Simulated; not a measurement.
# The stack of 1T-MnBr2 under Ga2S2, upper layer turned by 180° between two gates, part 3 of 4

How does the stack of 1T-MnBr2 under Ga2S2, upper layer turned by 180° take up charge from its gate?

Plane-wave DFT, PBE-D3(BJ), built-in PAW.

So far. Step 6 (Gated layer, added electrons 8×10¹³ per cm²): Against the uncharged case this takes +3.25 V.

**7. Gated layer, added electrons -8×10¹³ per cm²**

input.yaml

```yaml
crystal:
  lattice:
    - [3.667770591, 0.0, 0.0]
    - [-1.8338852955, 3.176382507, 0.0]
    - [0.0, 0.0, 51.5232716994]
  atoms:
    - { symbol: Br, position: [0.6666666667, 0.3333333333, 0.393996719], spin: 0.12 }
    - { symbol: Mn, position: [0.0, 0.0, 0.4248900598], spin: 4.37 }
    - { symbol: Br, position: [0.3333333333, 0.6666666667, 0.4556462172], spin: 0.12 }
    - { symbol: S, position: [0.0, 0.0, 0.5174937524] }
    - { symbol: Ga, position: [0.3333333333, 0.6666666667, 0.5379271283] }
    - { symbol: Ga, position: [0.3333333333, 0.6666666667, 0.5855127325] }
    - { symbol: S, position: [0.0, 0.0, 0.606003281] }
  periodic: [true, true, false]
  symmetry: { detect: true }
magnetization:
  spin_polarized: true
total_charge: 0.093202
kpoints:
  mp_grid: { grid: [36, 36, 1] }
hamiltonian:
  xc: pbe
  dispersion: d3bj
scf:
  occupations: { method: fermi_dirac, width: 0.05 }
  convergence: { dr2_threshold: 1.0e-10 }
output:
  forces: true
  eigenvalues: true
  write_potential: true
  write_density: true
  volumetric_format: npy
external_charges:
  - { charge: 0, barrier: 10, axis: 3, height: 33.723, sigma: 0.25 }
  - { charge: -0.046601, axis: 3, height: 35.223, sigma: 0.33 }
  - { charge: 0, barrier: 10, axis: 3, height: 17.8, sigma: 0.25 }
  - { charge: -0.046601, axis: 3, height: 16.3, sigma: 0.33 }
```

Started as:

```console
$ dft run input.yaml --threads 4 --pin off --max-ram 12288MiB --backend cpu --events-out ev --progress --plain --runs-dir out
```

Numbers of over 12 decimals in the logs are rounded to 6 here.

Log:

```text
[...]
Crystal: 7 atoms, lattice volume = 600.259 Å³
Basis set: ecut = 420 eV, 11693 PW (Γ), exchange–correlation on 50×50×720 points (8 copies of the dense FFT grid, shifted against one another)
Bands: 43, of which v1, the nominal top of the filled ones, is band 33 counted from 1 (32 counted from 0)
Symmetry: 6 space group operations
[...]
k-point 0 ↑: bands = [... 29 lower, -9.2909, -9.2909, -9.0819, -9.0819, -8.1131, -7.9023, -7.9023, -5.9786, ... 6 higher]
  k-point 1 ↑: bands = [... 29 lower, -9.3431, -9.2996, -9.1399, -9.0930, -8.1065, -7.9258, -7.9071, -5.9249, ... 6 higher]
  k-point 2 ↑: bands = [... 29 lower, -9.3966, -9.3202, -9.2974, -9.1253, -8.1099, -7.9766, -7.9211, -5.7789, ... 6 higher]
  k-point 126 ↓: bands = [... 29 lower, -9.6809, -9.5235, -5.9140, -5.8597, -5.8584, -5.4119, -5.2061, -5.1577, ... 6 higher]
[key lines of the parts left out:]
SCF converged after 16 iterations
Magnetization: 4.9266 μB (35.9167 up, 30.9901 down)
Free energy (F): -18841.238574 eV
Fermi energy:    -7.933058 eV
```

Wall time 5.3 min (4 threads of Arm Neoverse V2, shared host); peak memory 4.1 GiB; 21 min of CPU time.

Against the uncharged case this takes -3.02 V.

**8. Gated layer, added electrons 15×10¹³ per cm²**

input.yaml, the sections that differ from step 7:

```yaml
total_charge: -0.174754
kpoints:
  mp_grid: { grid: [36, 36, 1] }
  band_path:
    path: [[0, 0, 0], [0.5, 0, 0], [0.33333333, 0.33333333, 0], [0, 0, 0]]
    npoints: 16
output:
  forces: true
  eigenvalues: true
  dos: { projected: true, e_range: [-3, 3], de: 0.01 }
  write_potential: true
  write_density: true
  volumetric_format: npy
  elf: true
external_charges:
  - { charge: 0, barrier: 10, axis: 3, height: 33.723, sigma: 0.25 }
  - { charge: 0.087377, axis: 3, height: 35.223, sigma: 0.33 }
  - { charge: 0, barrier: 10, axis: 3, height: 17.8, sigma: 0.25 }
  - { charge: 0.087377, axis: 3, height: 16.3, sigma: 0.33 }
# crystal, magnetization, hamiltonian, scf: as in step 7
```

Log:

```text
[...]
Crystal: 7 atoms, lattice volume = 600.259 Å³
Basis set: ecut = 420 eV, 11693 PW (Γ), exchange–correlation on 50×50×720 points (8 copies of the dense FFT grid, shifted against one another)
Bands: 44, of which v1, the nominal top of the filled ones, is band 34 counted from 1 (33 counted from 0)
Symmetry: 6 space group operations
[...]
k-point 0 ↑: bands = [... 30 lower, -2.8552, -2.5029, -2.5029, -1.9996, -0.9007, -0.9007, 0.1555, 1.2301, ... 6 higher]
  k-point 1 ↑: bands = [... 30 lower, -2.8658, -2.5036, -2.4945, -1.9849, -0.9279, -0.9054, 0.2098, 1.2785, ... 6 higher]
  k-point 2 ↑: bands = [... 30 lower, -2.9148, -2.4985, -2.4726, -1.9536, -1.0033, -0.9190, 0.3571, 1.4116, ... 6 higher]
  k-point 126 ↓: bands = [... 30 lower, -3.3132, 0.7683, 1.2077, 1.2336, 1.2489, 1.7390, 1.9560, 1.9761, ... 6 higher]
[key lines of the parts left out:]
SCF converged after 16 iterations
Magnetization: 4.8831 μB (36.0289 up, 31.1458 down)
Free energy (F): -18842.209495 eV
Fermi energy:    0.368655 eV
```

It took 6.2 min on 4 threads; peak memory 4.2 GiB; 24 min of CPU time.

Running mean over a fixed 2.7 Å (it still follows the layers) of the planar mean; beyond a gate it holds the 10 eV model barrier. The electron's electrostatic potential energy less the Fermi level by z:

z (Å), electron's electrostatic potential energy less the Fermi level (eV) and a bar from the least value:
```
        4        9.9 #############################
        6        9.9 #############################
        8        9.9 #############################
       10        9.9 #############################
       12        9.9 #############################
       14        9.9 #############################
       16       10.2 ##############################
       18        6.1 #######################
       20       -4.1 #####
       22       -7.0 
       24       -3.2 #######
       26       -2.3 ########
       28       -4.8 ####
       30       -5.2 ###
       32       -2.5 ########
       34        7.0 #########################
       36        9.5 #############################
       38        9.4 #############################
       40        9.4 #############################
       42        9.4 #############################
       44        9.4 #############################
       46        9.4 #############################
```

Against the uncharged case this takes +5.28 V.

**9. Gated layer, added electrons -15×10¹³ per cm²**

Changes to input.yaml since step 8:

```diff
@@ -17,3 +17,3 @@
   spin_polarized: true
-total_charge: -0.174754
+total_charge: 0.174754
 kpoints:
@@ -39,4 +39,4 @@
   - { charge: 0, barrier: 10, axis: 3, height: 33.723, sigma: 0.25 }
-  - { charge: 0.087377, axis: 3, height: 35.223, sigma: 0.33 }
+  - { charge: -0.087377, axis: 3, height: 35.223, sigma: 0.33 }
   - { charge: 0, barrier: 10, axis: 3, height: 17.8, sigma: 0.25 }
-  - { charge: 0.087377, axis: 3, height: 16.3, sigma: 0.33 }
+  - { charge: -0.087377, axis: 3, height: 16.3, sigma: 0.33 }
```

Log:

```text
[...]
Crystal: 7 atoms, lattice volume = 600.259 Å³
Basis set: ecut = 420 eV, 11693 PW (Γ), exchange–correlation on 50×50×720 points (8 copies of the dense FFT grid, shifted against one another)
Bands: 43, of which v1, the nominal top of the filled ones, is band 33 counted from 1 (32 counted from 0)
Symmetry: 6 space group operations
[...]
k-point 0 ↑: bands = [... 29 lower, -11.3520, -11.3520, -11.0568, -11.0568, -10.1178, -9.9277, -9.9277, -8.0006, ... 6 higher]
  k-point 1 ↑: bands = [... 29 lower, -11.3862, -11.3557, -11.1142, -11.0679, -10.1120, -9.9509, -9.9325, -7.9475, ... 6 higher]
  k-point 2 ↑: bands = [... 29 lower, -11.4291, -11.3622, -11.2709, -11.1007, -10.1197, -9.9983, -9.9466, -7.8033, ... 6 higher]
  k-point 126 ↓: bands = [... 29 lower, -11.6704, -11.5652, -7.9825, -7.9255, -7.9252, -7.4584, -7.2727, -7.2222, ... 6 higher]
[key lines of the parts left out:]
SCF converged after 16 iterations
Magnetization: 4.8696 μB (35.8474 up, 30.9778 down)
Free energy (F): -18840.523112 eV
Fermi energy:    -9.999429 eV
```

Elapsed: 6.3 min, on 4 threads; peak memory 4.1 GiB.

The density of states has structure finer than the step of the table below, so its rows give means over 0.1 eV, whole bins alone (the curve runs from -3 to 1.99 eV). Peaks (eV: height): total -2.65: 10.5, -2.53: 13.5, -2.38: 13.3, -2.25: 13.6, -2.10: 11.4, -1.99: 13.5, -1.83: 10.2; up -2.25: 9.85, -2.10: 8.03, -1.99: 8.60, -1.81: 6.86, -0.55: 5.33, -0.22: 8.11, -0.13: 6.89; down -2.89: 5.34, -2.64: 6.64, -2.53: 10.2, -2.38: 9.99, -2.02: 6.77, -0.08: 4.07, 1.65: 4.37.

Table of density of states by energy, zero at the Fermi level; means over each step; values in states/eV a cell:

```tsv
energy (eV)	total	up	down
-2.9	7.01	3.07	3.94
-2.8	6.20	3.36	2.84
-2.7	8.26	4.14	4.11
-2.6	8.52	3.36	5.16
-2.5	10.5	3.58	6.92
-2.4	10.8	3.61	7.22
-2.3	9.98	5.20	4.78
-2.2	8.45	5.37	3.08
-2.1	8.25	5.60	2.65
-2.0	11.1	5.91	5.19
-1.9	9.08	4.74	4.34
-1.8	9.07	5.97	3.10
-1.7	6.82	4.91	1.91
-1.6	5.49	4.25	1.24
-1.5	4.65	3.29	1.37
-1.4	4.19	2.38	1.81
-1.3	3.43	1.60	1.83
-1.2	2.18	1.07	1.11
-1.1	1.73	0.881	0.853
-1.0	1.12	0.560	0.556
-0.9	1.05	0.529	0.521
-0.8	1.02	0.519	0.501
-0.7	1.06	0.568	0.491
-0.6	4.37	3.88	0.490
-0.5	3.49	2.99	0.499
-0.4	2.96	2.44	0.524
-0.3	3.31	2.73	0.575
-0.2	7.32	6.63	0.692
-0.1	4.90	3.21	1.69
0.0	2.03	2.03	0
0.1	0.124	0.124	0
0.2	0	0	0
0.3	0	0	0
0.4	0	0	0
0.5	0	0	0
0.6	0	0	0
0.7	0	0	0
0.8	0	0	0
0.9	0	0	0
1.0	0	0	0
1.1	0.00116	0	0.00116
1.2	0.931	0	0.931
1.3	1.14	0	1.14
1.4	1.32	0	1.32
1.5	1.59	0	1.59
1.6	2.32	0	2.32
1.7	2.35	0	2.35
1.8	2.24	0	2.24
1.9	2.36	0	2.36
```

Against the uncharged case this takes -5.08 V.

**10. The series together**

This step: plane-wave DFT, PBE-D3(BJ), built-in PAW; charging by gates.

The potential behind each gate is read from every run and counted from the uncharged case.

Voltage on the gate against the layer's Fermi level, from the uncharged case, mean of the two gates. Table of gate voltage by added electrons:

```tsv
added electrons (10¹³ per cm²)	gate voltage (V)
-15.0	-5.08
-8.0	-3.02
-3.0	-1.52
0.0	0
3.0	1.65
8.0	3.25
15.0	5.28
```

Charge step over voltage step between neighbouring densities. The total capacitance by added electrons:

```tsv
added electrons (10¹³ per cm²)	total capacitance (µF/cm²)
-11.50	5.43
-5.50	5.34
-1.50	3.17
1.50	2.91
5.50	5.02
11.50	5.51
```

The total moment by added electrons:

```tsv
added electrons (1e13 /cm²)	total moment (μB)
-15.0	4.87
-8.0	4.93
-3.0	4.97
0.0	5
3.0	4.97
8.0	4.93
15.0	4.88
```

By hand: 10¹³ electrons per cm² are 0.001 e/Å², which by Gauss's law end a field of 0.181 V/Å. At 15×10¹³ holes per cm², shared by two gates, the field towards a gate is 1.357 V/Å, which over the 4 Å from the outer atoms would drop 5.43 V; the run needs 5.08 V.

**11. The same run with other settings**

This step: plane-wave DFT, PBE-D3(BJ), built-in PAW.

A run with a changed input: it repeats the earlier run at 3 × 10¹³ added electrons per cm² with kpoints.mp_grid.shift to [0.5, 0.5, 0.0], scf.occupations.method from fermi_dirac to gaussian and scf.occupations.width from 0.05 to 0.001.

input.yaml, the sections that differ from step 9:

```yaml
total_charge: -0.03495
kpoints:
  mp_grid: { grid: [36, 36, 1], shift: [0.5, 0.5, 0.0] }
scf:
  occupations: { method: gaussian, width: 0.001 }
  convergence: { dr2_threshold: 1.0e-10 }
output:
  forces: true
  eigenvalues: true
  write_potential: true
  write_density: true
  volumetric_format: npy
external_charges:
  - { charge: 0, barrier: 10, axis: 3, height: 33.723, sigma: 0.25 }
  - { charge: 0.017475, axis: 3, height: 35.223, sigma: 0.33 }
  - { charge: 0, barrier: 10, axis: 3, height: 17.8, sigma: 0.25 }
  - { charge: 0.017475, axis: 3, height: 16.3, sigma: 0.33 }
# crystal, magnetization, hamiltonian: as in step 9
```

Log:

```text
Warning: crystal.symmetry: narrowed to the stabiliser of the k-point mesh — unitary ops 6 → 2; excluded 4 operations that carry a point of the 36×36×1 mesh (shift [0.5, 0.5, 0]) off the mesh (the run samples exactly the mesh kpoints.mp_grid names, as under crystal.symmetry.detect: false, and its converged state has the mesh's symmetry, not the crystal's; ε∞, the Born charges and the force constants of a linear response (`dielectric:` by the response, `phonons.method: dfpt`) are averaged over those of the crystal's operations that the state keeps within a tolerance, where `mesh_tensors`, `unaveraged_element` or `gamma_mean_max_change_ev_ang2` stands beside them; [rest of the remark cut]
[...]
Crystal: 7 atoms, lattice volume = 600.259 Å³
Basis set: ecut = 420 eV, 11693 PW (Γ), exchange–correlation on 50×50×720 points (8 copies of the dense FFT grid, shifted against one another)
Bands: 43, of which v1, the nominal top of the filled ones, is band 34 counted from 1 (33 counted from 0)
Symmetry: 2 space group operations
k-points: 342 of 1296 (time reversal used)
[...]
Starting moments: Σ|m| = 4.61 μB on 3 of 7 sites
[...]
SCF iter   1: F=—  HF=-18841.301736 eV  |F-HF|=—  |Δ(HF+E_count)|=         —  Δρ=1.50e-2 (↑1.50e-2 ↓9.25e-3)  dr2=2.54e0  dr2_m=3.30e-1  M=4.980 μB ∫|m|=4.982 μB  β_m=0.30  ethr=3.10e-3  ⟨swp⟩=18.4  Hψ=230196  notcnv=0  defer=1
[...]
SCF iter  16: F=-18841.990980 eV  HF=-18841.990980 eV  |F-HF|=8.73e-11  |Δ(HF+E_count)|=  2.55e-11  Δρ=1.78e-8 (↑1.78e-8 ↓1.76e-8)  dr2=1.10e-11  dr2_m=6.84e-13  M=4.965 μB ∫|m|=4.966 μB  ethr=1.00e-12  ⟨swp⟩=22.5  Hψ=225681  notcnv=0
SCF 1 converged in 16 iterations: F = -18841.990980 eV  dr2 = 1.10e-11
[...]
SCF converged after 16 iterations
Magnetization: 4.9651 μB (36.0000 up, 31.0349 down)
Absolute magnetization: 4.9653 μB (∫|ρ↑−ρ↓|, with the PAW one-centre terms)
[...]
Per-site moments (μB) at R_I (Å): [(0.119710, 1.092757), (4.345492, 1.091008), (0.118678, 1.091008), (0.00130981, 0.975504), (0.000540633, 0.975504), (0.000195558, 0.976046), (0.000395157, 0.976046)]
Free energy (F): -18841.990980 eV
[...]
Internal energy: -18841.990979 eV  (E = F + TS)
E sigma→0 (E₀):  -18841.990979 eV
Entropy (-TS):   -0.000001 eV (-0.000 meV/atom)
Fermi energy:    -3.228391 eV
[...]
--- Forces (eV/Å), atoms and charges each counted from 1 ---
  atom   1  Br     0.00015378    -0.00008879     0.08977064
  atom   2  Mn    -0.00001110     0.00000641     0.01049917
  atom   3  Br    -0.00013797     0.00007966     0.01931969
  atom   4  S     -0.00000234     0.00000135     0.04508858
  atom   5  Ga    -0.00000054     0.00000031    -0.05245327
  atom   6  Ga    -0.00000018     0.00000010    -0.07017762
  atom   7  S     -0.00000164     0.00000095    -0.03976358
  external charge   1     0.00000000     0.00000000     0.11442370
  external charge   2     0.00000000     0.00000000    -0.00236965
  external charge   3     0.00000000     0.00000000    -0.11670761
  external charge   4     0.00000000     0.00000000     0.00236983
  max |Σ_I F_I| component, the external charges' with the atoms': 1.34e-7 eV/Å
--- Band table (eV; the first three rows and the last of 684) ---
  k-point 0 ↑: bands = [... 30 lower, -6.2754, -5.9412, -5.9299, -5.2429, -4.4390, -4.4224, -3.0729, -2.0301, ... 5 higher]
  k-point 1 ↑: bands = [... 30 lower, -6.3019, -5.9602, -5.9211, -5.2201, -4.5031, -4.4345, -2.9475, -1.9169, ... 5 higher]
  k-point 2 ↑: bands = [... 30 lower, -6.3481, -5.9774, -5.9089, -5.1989, -4.6037, -4.4547, -2.7556, -1.7438, ... 5 higher]
  k-point 341 ↓: bands = [... 30 lower, -6.4674, -3.2643, -2.8940, -2.7068, -2.1521, -2.0174, -1.5550, -1.3362, ... 5 higher]
```

It took 14 min on 4 threads; peak memory 9.4 GiB.

This step gave:

| Quantity | Value |
| --- | --- |
| total moment | 4.965 μB |
| site moments | 0.1197, 4.345, 0.1187, 0.001310, 5.41e-4, 1.96e-4, 3.95e-4 μB |
| potential beyond the upper barrier and gate, less the barrier, from the Fermi level | 3.059 eV |

Force by atom:

```tsv
atom	x (eV/Å)	y (eV/Å)	z (eV/Å)	size
Br1	0.0002	-0.0001	0.0898	0.0898
Mn2	0.0000	0.0000	0.0105	0.0105
Br3	-0.0001	0.0001	0.0193	0.0193
S4	0.0000	0.0000	0.0451	0.0451
Ga5	0.0000	0.0000	-0.0525	0.0525
Ga6	0.0000	0.0000	-0.0702	0.0702
S7	0.0000	0.0000	-0.0398	0.0398
```

```tsv
quantity	this run	earlier run	difference
total moment (μB)	4.965	4.965	-2.6e-4
potential beyond the upper barrier and gate, less the barrier, from the Fermi level (eV)	3.059	3.100	-0.040
```

What moves beyond 0.01 in its unit (for the dipole 0.5 % and 5e-5 e·Å): potential beyond the upper barrier and gate, less the barrier, from the Fermi level (-0.0405 eV).

(Continued in part 4 of 4.)

[Logs are printed without paths, hosts, clocks, repeated set-up lines and the standing remarks that a program may print on its own settings, such as how far it seeks lower states.]

[Hosts, paths, dates, database ids (printed as entryN), source tags and the programs' standing remarks are cut or masked in the printed files.]

[Maps of the electrostatic potential energy from the program leave out the sawtooth potential of an applied field or a dipole correction, so their vacuum need not be flat; planar profiles and work functions include it.]
